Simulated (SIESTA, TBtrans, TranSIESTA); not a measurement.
# two Ag(100) faces with their outer planes 3.7 Å apart: electron transport, part 4 of 4

How does two Ag(100) faces with their outer planes 3.7 Å apart carry current as the voltage rises? The current runs along the third cell vector; the first and last atoms are layers of the leads.

SIESTA 5.4.2, TranSIESTA 5.4.2 and TBtrans 5.4.2; PBEsol, numerical atomic orbitals (DZP), PseudoDojo norm-conserving files converted to PSML; Green functions with half-infinite leads (the session's first sound run).

So far, transmission at the Fermi level: step 4 (T(E) at 0 V) 0.391; step 6 (bias 0.25 V) 0.390; step 8 (bias 0.5 V) 0.387; step 10 (bias 0.75 V) 0.377.

### 12. Transmission and current under bias, bias 1 V

This step: PBEsol, numerical atomic orbitals (DZP), PseudoDojo norm-conserving files converted to PSML; open system by non-equilibrium Green functions (TBtrans 5.4.2).

Input file TBT.fdf:

```
TS.Voltage 1.0 eV
%block TBT.k
  18 0 0 0.0
  0 18 0 0.0
  0 0 1 0.0
%endblock TBT.k
%block TBT.Contour.line
  from -1.02 eV to 1.02 eV
  delta 0.04 eV
  method mid-rule
%endblock TBT.Contour.line
TBT.T.Bulk true
TBT.DOS.Gf true
TBT.T.Eig 0
TBT.Elecs.Eta 0.0001 eV
%include DEV.fdf
```

Run with:

```
> OMP_NUM_THREADS=1 mpirun -n 8 tbtrans TBT.fdf > main.tbt1.out
```

What it wrote:

```text
[set-up: chosen lines alone; mixer, timer, moment and ruler lines and repeats of a warning are left out throughout]
                           *  WELCOME TO TBtrans  *
reinit: Reading from file TBT.fdf
reinit: System Label: DEV
tbt: Number of transport k-points = 164
tbt: Electronic temperature (reference)             =  300.0000 K
tbt: Voltage                                        =    1.0000 Volts
tbt:           >> Electrodes <<
tbt: >> Left
tbt:   Chemical shift                               =    0.500000 eV
[...]
tbt:   Chemical shift                               =   -0.500000 eV
tbt:   Electronic temperature                       =  300.000000 K
tbt:   Electrode self-energy imaginary Eta          =  0.1000E-03 eV
ts:              >> TBtrans contour <<
 Left principal cell is perfect!
 Right principal cell is perfect!
Region (4): [A]-device
  [ 5 -- 8 ]
  [ 1 -- 4 ]
  [ 5 -- 7 ]
  [ 9 -- 12 ]
  [ 6 -- 8 ]
Region (3): [TRI] device region
tbt: [memory] sum of electrode and sparse: 4.421 MB
tbt: Estimated file size of DEV.TBT.nc: 7.379 MB
[...]
Currents (ensure entire Fermi function window):
Left -> Right, V [V] / I [A]:  1.00000     V / 0.144022E-04 A
Left -> Right, V [V] / P [W]:  1.00000     V / -.687776E-05 W
```

Run time: 66 s. Hardware: 8 MPI ranks of Arm Neoverse V2, shared host; peak memory 0.33 GiB.

One spin; bias 1 V. Transmission against energy, zero at the mean Fermi level:

energy (eV), transmission and a bar from the least value:
```
   -1.000      0.265 
   -0.920      0.272 #
   -0.880      0.277 ##
   -0.800      0.285 ###
   -0.720      0.294 #####
   -0.640      0.303 ######
   -0.600      0.308 #######
   -0.520      0.317 ########
   -0.440      0.326 #########
   -0.360      0.335 ###########
   -0.320      0.339 ###########
   -0.240      0.348 #############
   -0.160      0.358 ##############
   -0.120      0.362 ###############
   -0.040      0.372 ################
    0.000      0.376 #################
    0.040      0.380 ##################
    0.120      0.387 ###################
    0.160      0.389 ###################
    0.240      0.392 ###################
    0.320      0.401 #####################
    0.360      0.405 #####################
    0.440      0.413 #######################
    0.520      0.416 #######################
    0.600      0.424 ########################
    0.640      0.428 #########################
    0.720      0.437 ##########################
    0.800      0.445 ###########################
    0.880      0.453 #############################
    0.920      0.457 #############################
    1.000      0.462 ##############################
```

The current is 28.8 μA for both spins, so I/V is 0.372 G0. TBtrans prints one spin, half of that.

### 13. Self-consistent junction under bias, bias 1.25 V

This step: PBEsol, numerical atomic orbitals (DZP), PseudoDojo norm-conserving files converted to PSML; open system by non-equilibrium Green functions (TranSIESTA 5.4.2).

The bias moves on to 1.25 V from the last converged density.

Input file DEV.fdf:

```
SystemLabel DEV
NumberOfAtoms 12
NumberOfSpecies 1
%block ChemicalSpeciesLabel
  1 47 Ag
%endblock ChemicalSpeciesLabel
LatticeConstant 1.0 Ang
%block LatticeVectors
  2.934493 0.000000 0.000000
  0.000000 2.934493 0.000000
  0.000000 0.000000 26.525000
%endblock LatticeVectors
AtomicCoordinatesFormat Ang
%block AtomicCoordinatesAndAtomicSpecies
  0.000000 0.000000 1.037500 1
  1.467247 1.467247 3.112500 1
  0.000000 0.000000 5.187500 1
  1.467247 1.467247 7.262500 1
  0.000000 0.000000 9.337500 1
  1.467247 1.467247 11.412500 1
  0.000000 0.000000 15.112500 1
  1.467247 1.467247 17.187500 1
  0.000000 0.000000 19.262500 1
  1.467247 1.467247 21.337500 1
  0.000000 0.000000 23.412500 1
  1.467247 1.467247 25.487500 1
%endblock AtomicCoordinatesAndAtomicSpecies
XC.Functional GGA
XC.Authors PBEsol
PAO.BasisSize DZP
PAO.EnergyShift 0.01 Ry
PAO.SplitNorm 0.15
Mesh.Cutoff 300 Ry
ElectronicTemperature 300 K
Spin non-polarized
MaxSCFIterations 120
SCF.MustConverge true
SCF.DM.Tolerance 0.002
SCF.H.Tolerance 0.03 eV
TS.SCF.DM.Tolerance 0.0001
TS.SCF.H.Tolerance 3.675e-04 Ry
SCF.Mixer.Method Pulay
SCF.Mixer.Weight 0.05
SCF.Mixer.History 4
WriteMullikenPop 1
%block kgrid.MonkhorstPack
  10 0 0 0.0
  0 10 0 0.0
  0 0 2 0.0
%endblock kgrid.MonkhorstPack
%block TS.Elecs
  Left
  Right
%endblock TS.Elecs
%block TS.Elec.Left
  HS ELEC.TSHS
  DM-init bulk
  chemical-potential Left
  semi-inf-direction -A3
  electrode-position 1
  bulk true
  Eta 0.0001 eV
  Out-of-core true
  tbt.Out-of-core false
%endblock TS.Elec.Left
%block TS.Elec.Right
  HS ELEC.TSHS
  DM-init bulk
  chemical-potential Right
  semi-inf-direction +A3
  electrode-position end -1
  bulk true
  Eta 0.0001 eV
  Out-of-core true
  tbt.Out-of-core false
%endblock TS.Elec.Right
%block TS.ChemPots
  Left
  Right
%endblock TS.ChemPots
%block TS.ChemPot.Left
  mu V/2
  contour.eq
    begin
      C-Left
      T-Left
    end
%endblock TS.ChemPot.Left
%block TS.Contour.C-Left
  part circle
  from -110.0 eV + V/2 to -10 kT + V/2
  points 40
  method g-legendre
%endblock TS.Contour.C-Left
%block TS.Contour.T-Left
  part tail
  from prev to inf
  points 10
  method g-fermi
%endblock TS.Contour.T-Left
%block TS.ChemPot.Right
  mu -V/2
  contour.eq
    begin
      C-Right
      T-Right
    end
%endblock TS.ChemPot.Right
%block TS.Contour.C-Right
  part circle
  from -110.0 eV - V/2 to -10 kT - V/2
  points 40
  method g-legendre
%endblock TS.Contour.C-Right
%block TS.Contour.T-Right
  part tail
  from prev to inf
  points 10
  method g-fermi
%endblock TS.Contour.T-Right
TS.Elecs.Neglect.Principal true
TS.Contours.Eq.Pole 2.5 eV
%block TS.Contours.nEq
  neq
%endblock TS.Contours.nEq
%block TS.Contour.nEq.neq
  part line
  from -|V|/2 - 5 kT to |V|/2 + 5 kT
  delta 0.02 eV
  method mid-rule
%endblock TS.Contour.nEq.neq
Diag.ParallelOverK true
SaveElectrostaticPotential true
DM.UseSaveDM true
SolutionMethod transiesta
TS.Voltage 1.25 eV
TS.SCF.dQ.Converge false
TS.Contours.nEq.Eta 0.005 eV
```

Run with:

```
> OMP_NUM_THREADS=1 mpirun -n 8 siesta DEV.fdf > main.scf1.25.out
```

What it wrote:

```text
[...]
initatomlists: Number of atoms, orbitals, and projectors:     12   228   216
siesta: k-grid: Number of k-points = 116
ts: Voltage                                         =    1.2500 Volts
Attempting to read DM, EDM from TSDE file... Succeeded...
InitMesh: MESH = 32 x 32 x 288 = 294912
[...]
iscf     Eharris(eV)        E_KS(eV)     FreeEng(eV)     dDmax    Ef(eV) dHmax(eV)
[...]
ts-scf:   30   -61604.236202   -61604.226735   -61604.226735  0.000224 -2.967931  0.006981
ts-q:    75.676    75.635     0.355    75.635     0.333  0.764E-03
[...]
ts-scf:   32   -61604.229097   -61604.240409   -61604.240409  0.000200 -2.967931  0.004787
ts-q:    75.676    75.635     0.355    75.635     0.333  0.134E-04
ts-scf:   33   -61604.242788   -61604.241594   -61604.241594  0.000034 -2.967931  0.004032
[...]
SCF Convergence by DM+H criterion
max |DM_out - DM_in|         :     0.0000343493
max |H_out - H_in|      (eV) :     0.0040317449
     Q(TS) - Q(dev)          :     0.0000134431
SCF cycle converged after 33 iterations
Total charge                  [Q]  :    228.00001
Excess charge                [dQ]  :  1.34431E-05
siesta:         Total =  -50564.141837
siesta:         Fermi =      -2.967931
Job completed
```

Elapsed: 5.1 min, on 8 MPI ranks; peak memory 1.4 GiB.

Electrostatic, planar mean. Potential energy less that at 0 V, bias 1.25 V against z:

| z (Å) | potential energy less that at 0 V, bias 1.25 V (eV) |
| --- | --- |
| 0.0 | 0.625 |
| 0.5 | 0.626 |
| 1.0 | 0.627 |
| 1.5 | 0.628 |
| 2.0 | 0.629 |
| 2.5 | 0.630 |
| 3.0 | 0.631 |
| 3.5 | 0.632 |
| 4.0 | 0.632 |
| 4.5 | 0.633 |
| 5.0 | 0.634 |
| 5.5 | 0.635 |
| 6.0 | 0.636 |
| 6.5 | 0.636 |
| 7.0 | 0.636 |
| 7.5 | 0.637 |
| 8.0 | 0.627 |
| 8.5 | 0.602 |
| 9.0 | 0.575 |
| 9.5 | 0.546 |
| 10.0 | 0.513 |
| 10.5 | 0.505 |
| 11.0 | 0.525 |
| 11.5 | 0.532 |
| 12.0 | 0.486 |
| 12.5 | 0.374 |
| 13.0 | 0.176 |
| 13.5 | -0.0603 |
| 14.0 | -0.272 |
| 14.5 | -0.397 |
| 15.0 | -0.448 |
| 15.5 | -0.448 |
| 16.0 | -0.440 |
| 16.5 | -0.472 |
| 17.0 | -0.529 |
| 17.5 | -0.580 |
| 18.0 | -0.613 |
| 18.5 | -0.633 |
| 19.0 | -0.641 |
| 19.5 | -0.642 |
| 20.0 | -0.644 |
| 20.5 | -0.643 |
| 21.0 | -0.642 |
| 21.5 | -0.641 |
| 22.0 | -0.640 |
| 22.5 | -0.638 |
| 23.0 | -0.637 |
| 23.5 | -0.636 |
| 24.0 | -0.635 |
| 24.5 | -0.634 |
| 25.0 | -0.633 |
| 25.5 | -0.631 |
| 26.0 | -0.630 |

The open region is not held to a fixed charge; it ends 1.3e-5 electron over neutrality, which is small. Between means over 1.5 Å inside either lead (below z = 11.4 and above 15.1 Å) the potential energy changes by 77.4 % of the bias.

### 14. Transmission and current under bias, bias 1.25 V

This step: PBEsol, numerical atomic orbitals (DZP), PseudoDojo norm-conserving files converted to PSML; open system by non-equilibrium Green functions (TBtrans 5.4.2).

TBT.fdf, as its differences from that of step 12:

```diff
@@ -1,2 +1,2 @@
-TS.Voltage 1.0 eV
+TS.Voltage 1.25 eV
 %block TBT.k
```

Run with:

```
> OMP_NUM_THREADS=1 mpirun -n 8 tbtrans TBT.fdf > main.tbt1.25.out
```

What it wrote:

```text
[set-up: chosen lines alone; mixer, timer, moment and ruler lines and repeats of a warning are left out throughout]
                           *  WELCOME TO TBtrans  *
reinit: Reading from file TBT.fdf
reinit: System Label: DEV
tbt: Number of transport k-points = 164
tbt: Electronic temperature (reference)             =  300.0000 K
tbt: Voltage                                        =    1.2500 Volts
tbt:           >> Electrodes <<
tbt: >> Left
tbt:   Chemical shift                               =    0.625000 eV
[...]
tbt:   Chemical shift                               =   -0.625000 eV
tbt:   Electronic temperature                       =  300.000000 K
tbt:   Electrode self-energy imaginary Eta          =  0.1000E-03 eV
ts:              >> TBtrans contour <<
 Left principal cell is perfect!
 Right principal cell is perfect!
Region (4): [A]-device
  [ 5 -- 8 ]
  [ 1 -- 4 ]
  [ 5 -- 7 ]
  [ 9 -- 12 ]
  [ 6 -- 8 ]
Region (3): [TRI] device region
tbt: [memory] sum of electrode and sparse: 4.421 MB
tbt: Estimated file size of DEV.TBT.nc: 7.379 MB
[...]
Currents (ensure entire Fermi function window):
Left -> Right, V [V] / I [A]:  1.25000     V / 0.180323E-04 A
Left -> Right, V [V] / P [W]:  1.25000     V / -.106614E-04 W
```

Elapsed: 66 s, on 8 MPI ranks; peak memory 0.38 GiB.

One spin; bias 1.25 V. The transmission by energy, zero at the mean Fermi level:

| energy (eV) | transmission |
| --- | --- |
| -1.000 | 0.267 |
| -0.920 | 0.274 |
| -0.800 | 0.287 |
| -0.720 | 0.296 |
| -0.600 | 0.310 |
| -0.520 | 0.320 |
| -0.440 | 0.328 |
| -0.320 | 0.343 |
| -0.240 | 0.352 |
| -0.160 | 0.361 |
| -0.040 | 0.374 |
| 0.000 | 0.377 |
| 0.040 | 0.379 |
| 0.160 | 0.387 |
| 0.240 | 0.395 |
| 0.320 | 0.403 |
| 0.440 | 0.411 |
| 0.520 | 0.420 |
| 0.600 | 0.428 |
| 0.720 | 0.440 |
| 0.800 | 0.448 |
| 0.920 | 0.453 |
| 1.000 | 0.460 |

The current is 36.1 μA for both spins, so I/V is 0.372 G0. TBtrans prints one spin, half of that.

### 15. Self-consistent junction under bias, bias 1.5 V

This step: PBEsol, numerical atomic orbitals (DZP), PseudoDojo norm-conserving files converted to PSML; open system by non-equilibrium Green functions (TranSIESTA 5.4.2).

The bias moves on to 1.5 V from the last converged density.

DEV.fdf, as its differences from that of step 13:

```diff
@@ -135,3 +135,3 @@
 SolutionMethod transiesta
-TS.Voltage 1.25 eV
+TS.Voltage 1.5 eV
 TS.SCF.dQ.Converge false
```

Run with:

```
> OMP_NUM_THREADS=1 mpirun -n 8 siesta DEV.fdf > main.scf1.5.out
```

What it wrote:

```text
[...]
initatomlists: Number of atoms, orbitals, and projectors:     12   228   216
siesta: k-grid: Number of k-points = 116
ts: Voltage                                         =    1.5000 Volts
Attempting to read DM, EDM from TSDE file... Succeeded...
InitMesh: MESH = 32 x 32 x 288 = 294912
[...]
iscf     Eharris(eV)        E_KS(eV)     FreeEng(eV)     dDmax    Ef(eV) dHmax(eV)
[...]
ts-scf:   38   -61604.201686   -61604.195649   -61604.195649  0.000315 -2.967931  0.005019
ts-q:    75.678    75.635     0.357    75.635     0.330  0.175E-03
[...]
ts-scf:   40   -61604.191689   -61604.193203   -61604.193203  0.000064 -2.967931  0.005014
ts-q:    75.678    75.635     0.357    75.635     0.330  0.105E-03
ts-scf:   41   -61604.185257   -61604.189247   -61604.189247  0.000071 -2.967931  0.003012
[...]
SCF Convergence by DM+H criterion
max |DM_out - DM_in|         :     0.0000712497
max |H_out - H_in|      (eV) :     0.0030121961
     Q(TS) - Q(dev)          :     0.0001048360
SCF cycle converged after 41 iterations
Total charge                  [Q]  :    228.00010
Excess charge                [dQ]  :  1.04836E-04
siesta:         Total =  -50564.089491
siesta:         Fermi =      -2.967931
Job completed
```

Wall time 6.5 min (8 MPI ranks); peak memory 1.4 GiB.

Electrostatic, planar mean. Potential energy less that at 0 V, bias 1.5 V against z:

| z (Å) | potential energy less that at 0 V, bias 1.5 V (eV) |
| --- | --- |
| 0 | 0.750 |
| 1 | 0.753 |
| 2 | 0.755 |
| 3 | 0.758 |
| 4 | 0.760 |
| 5 | 0.763 |
| 6 | 0.765 |
| 7 | 0.766 |
| 8 | 0.757 |
| 9 | 0.689 |
| 10 | 0.607 |
| 11 | 0.613 |
| 12 | 0.568 |
| 13 | 0.211 |
| 14 | -0.319 |
| 15 | -0.531 |
| 16 | -0.523 |
| 17 | -0.634 |
| 18 | -0.735 |
| 19 | -0.767 |
| 20 | -0.771 |
| 21 | -0.770 |
| 22 | -0.767 |
| 23 | -0.764 |
| 24 | -0.762 |
| 25 | -0.759 |
| 26 | -0.757 |

The open region is not held to a fixed charge; it ends 1.1e-4 electron over neutrality, which is small. Between means over 1.5 Å inside either lead (below z = 11.4 and above 15.1 Å) the potential energy changes by 76.1 % of the bias.

### 16. Side by side

Results by setting:

| bias (V) | excess charge of the open region (e) |
| --- | --- |
| 0.25 | 1.53e-4 |
| 0.5 | 1.88e-4 |
| 0.75 | 1.93e-4 |
| 1 | 1.20e-4 |
| 1.25 | 1.34e-5 |
| 1.5 | 1.05e-4 |

The runs together. Potential energy less that at 0 V against z:

| z (Å) | 0.25 (eV) | 0.5 (eV) | 0.75 (eV) | 1 (eV) | 1.25 (eV) | 1.5 (eV) |
| --- | --- | --- | --- | --- | --- | --- |
| 0 | 0.125 | 0.250 | 0.375 | 0.500 | 0.625 | 0.750 |
| 2 | 0.126 | 0.252 | 0.378 | 0.503 | 0.629 | 0.755 |
| 4 | 0.127 | 0.254 | 0.381 | 0.507 | 0.632 | 0.760 |
| 6 | 0.128 | 0.256 | 0.384 | 0.510 | 0.636 | 0.765 |
| 8 | 0.128 | 0.253 | 0.378 | 0.503 | 0.627 | 0.757 |
| 10 | 0.104 | 0.208 | 0.315 | 0.420 | 0.513 | 0.607 |
| 12 | 0.0918 | 0.196 | 0.304 | 0.403 | 0.486 | 0.568 |
| 14 | -0.0542 | -0.0961 | -0.0675 | -0.139 | -0.272 | -0.319 |
| 16 | -0.0903 | -0.161 | -0.140 | -0.255 | -0.440 | -0.523 |
| 18 | -0.122 | -0.243 | -0.370 | -0.494 | -0.613 | -0.735 |
| 20 | -0.128 | -0.256 | -0.385 | -0.514 | -0.644 | -0.771 |
| 22 | -0.128 | -0.255 | -0.383 | -0.511 | -0.640 | -0.767 |
| 24 | -0.127 | -0.254 | -0.381 | -0.508 | -0.635 | -0.762 |
| 26 | -0.126 | -0.252 | -0.378 | -0.504 | -0.630 | -0.757 |

### 17. Transmission and current under bias, bias 1.5 V

This step: PBEsol, numerical atomic orbitals (DZP), PseudoDojo norm-conserving files converted to PSML; open system by non-equilibrium Green functions (TBtrans 5.4.2).

TBT.fdf, as its differences from that of step 14:

```diff
@@ -1,2 +1,2 @@
-TS.Voltage 1.25 eV
+TS.Voltage 1.5 eV
 %block TBT.k
```

Run with:

```
> OMP_NUM_THREADS=1 mpirun -n 8 tbtrans TBT.fdf > main.tbt1.5.out
```

What it wrote:

```text
[set-up: chosen lines alone; mixer, timer, moment and ruler lines and repeats of a warning are left out throughout]
                           *  WELCOME TO TBtrans  *
reinit: Reading from file TBT.fdf
reinit: System Label: DEV
tbt: Number of transport k-points = 164
tbt: Electronic temperature (reference)             =  300.0000 K
tbt: Voltage                                        =    1.5000 Volts
tbt:           >> Electrodes <<
tbt: >> Left
tbt:   Chemical shift                               =    0.750000 eV
[...]
tbt:   Chemical shift                               =   -0.750000 eV
tbt:   Electronic temperature                       =  300.000000 K
tbt:   Electrode self-energy imaginary Eta          =  0.1000E-03 eV
ts:              >> TBtrans contour <<
 Left principal cell is perfect!
 Right principal cell is perfect!
Region (4): [A]-device
  [ 5 -- 8 ]
  [ 1 -- 4 ]
  [ 5 -- 7 ]
  [ 9 -- 12 ]
  [ 6 -- 8 ]
Region (3): [TRI] device region
tbt: [memory] sum of electrode and sparse: 4.421 MB
tbt: Estimated file size of DEV.TBT.nc: 7.379 MB
[...]
Currents (ensure entire Fermi function window):
Left -> Right, V [V] / I [A]:  1.50000     V / 0.213905E-04 A
Left -> Right, V [V] / P [W]:  1.50000     V / -.149779E-04 W
```

It took 66 s on 8 MPI ranks; peak memory 0.35 GiB.

One spin; bias 1.5 V. Transmission against energy, zero at the mean Fermi level:

energy (eV), transmission and a bar from the least value:
```
   -1.000      0.265 
   -0.920      0.273 #
   -0.800      0.283 ###
   -0.720      0.293 ####
   -0.600      0.308 #######
   -0.520      0.316 ########
   -0.440      0.327 ##########
   -0.320      0.340 ############
   -0.240      0.350 ##############
   -0.160      0.358 ###############
   -0.040      0.366 ################
    0.000      0.367 ################
    0.040      0.372 #################
    0.160      0.385 ###################
    0.240      0.392 ####################
    0.320      0.397 #####################
    0.440      0.409 #######################
    0.520      0.418 ########################
    0.600      0.426 ##########################
    0.720      0.436 ###########################
    0.800      0.439 ############################
    0.920      0.448 #############################
    1.000      0.454 ##############################
```

The current is 42.8 μA for both spins, so I/V is 0.368 G0. TBtrans prints one spin, half of that.

### 18. Comparing the runs

The runs compared:

| bias (V) | current (A, both spins) |
| --- | --- |
| 0.25 | 7.55e-6 |
| 0.5 | 1.50e-5 |
| 0.75 | 2.18e-5 |
| 1 | 2.88e-5 |
| 1.25 | 3.61e-5 |
| 1.5 | 4.28e-5 |

The runs together. The transmission by energy, zero at the mean Fermi level:

| energy (eV) | 0.25 | 0.5 | 0.75 | 1 | 1.25 | 1.5 |
| --- | --- | --- | --- | --- | --- | --- |
| -1.000 | 0.277 | 0.274 | 0.266 | 0.265 | 0.267 | 0.265 |
| -0.920 | 0.285 | 0.282 | 0.274 | 0.272 | 0.274 | 0.273 |
| -0.800 | 0.298 | 0.295 | 0.287 | 0.285 | 0.287 | 0.283 |
| -0.720 | 0.307 | 0.304 | 0.296 | 0.294 | 0.296 | 0.293 |
| -0.600 | 0.320 | 0.317 | 0.309 | 0.308 | 0.310 | 0.308 |
| -0.520 | 0.329 | 0.326 | 0.318 | 0.317 | 0.320 | 0.316 |
| -0.400 | 0.342 | 0.339 | 0.331 | 0.330 | 0.333 | 0.331 |
| -0.320 | 0.352 | 0.349 | 0.340 | 0.339 | 0.343 | 0.340 |
| -0.200 | 0.365 | 0.363 | 0.354 | 0.353 | 0.356 | 0.354 |
| -0.120 | 0.375 | 0.372 | 0.363 | 0.362 | 0.365 | 0.361 |
| 0.000 | 0.390 | 0.387 | 0.377 | 0.376 | 0.377 | 0.367 |
| 0.120 | 0.404 | 0.401 | 0.391 | 0.387 | 0.383 | 0.380 |
| 0.200 | 0.414 | 0.410 | 0.400 | 0.392 | 0.391 | 0.389 |
| 0.320 | 0.429 | 0.423 | 0.407 | 0.401 | 0.403 | 0.397 |
| 0.400 | 0.438 | 0.428 | 0.411 | 0.409 | 0.407 | 0.405 |
| 0.480 | 0.446 | 0.429 | 0.420 | 0.416 | 0.415 | 0.414 |
| 0.600 | 0.450 | 0.443 | 0.431 | 0.424 | 0.428 | 0.426 |
| 0.720 | 0.460 | 0.455 | 0.438 | 0.437 | 0.440 | 0.436 |
| 0.800 | 0.469 | 0.455 | 0.447 | 0.445 | 0.448 | 0.439 |
| 0.880 | 0.473 | 0.463 | 0.455 | 0.453 | 0.453 | 0.446 |
| 1.000 | 0.478 | 0.475 | 0.467 | 0.462 | 0.460 | 0.454 |

### 19. Current against voltage

This step: PBEsol, numerical atomic orbitals (DZP), PseudoDojo norm-conserving files converted to PSML; open system by non-equilibrium Green functions (SIESTA post-processed).

The currents of all voltages are gathered, beside the estimate that a fixed zero-bias T(E) would give.

The current through one cell, both spins by bias:

| bias (V) | self-consistent (μA) | from the zero-bias transmission (μA) |
| --- | --- | --- |
| 0.000 | 0 | 0 |
| 0.250 | 7.55 | 7.57 |
| 0.500 | 15.0 | 15.1 |
| 0.750 | 21.8 | 22.7 |
| 1.000 | 28.8 | 30.3 |
| 1.250 | 36.1 | 37.9 |
| 1.500 | 42.8 | 45.4 |

### 20. Summary of results

| Item | Value |
| --- | --- |
| conductance, first run | 0.391 G₀ |
| current at 1.5 V, first run | 42.8 μA |

In words: The junction conducts 0.391 G0 at zero bias and carries 42.8 μA at 1.5 V. The junction passes 43 % of what the lead's channels allow. At 1.5 V the self-consistent current is 0.94 times what the zero-bias transmission gives. At 1.5 V, 76 % of the bias drops between the leads' faces. The geometry stands as built, unrelaxed. The transverse mesh and the energy step were not refined, so the conductance is not shown to be converged. TranSIESTA warns that the electrodes have fewer than the 20 k-points along the current that it recommends.

[Logs are printed without paths, hosts, clocks, repeated set-up lines and the standing remarks that a program may print on its own settings, such as how far it seeks lower states.]

[Hosts, paths, dates, database ids (printed as entryN), source tags and the programs' standing remarks are cut or masked in the printed files.]

[The hand estimate by Mott's formula is printed only where it lies within 25 % of the full integral.]
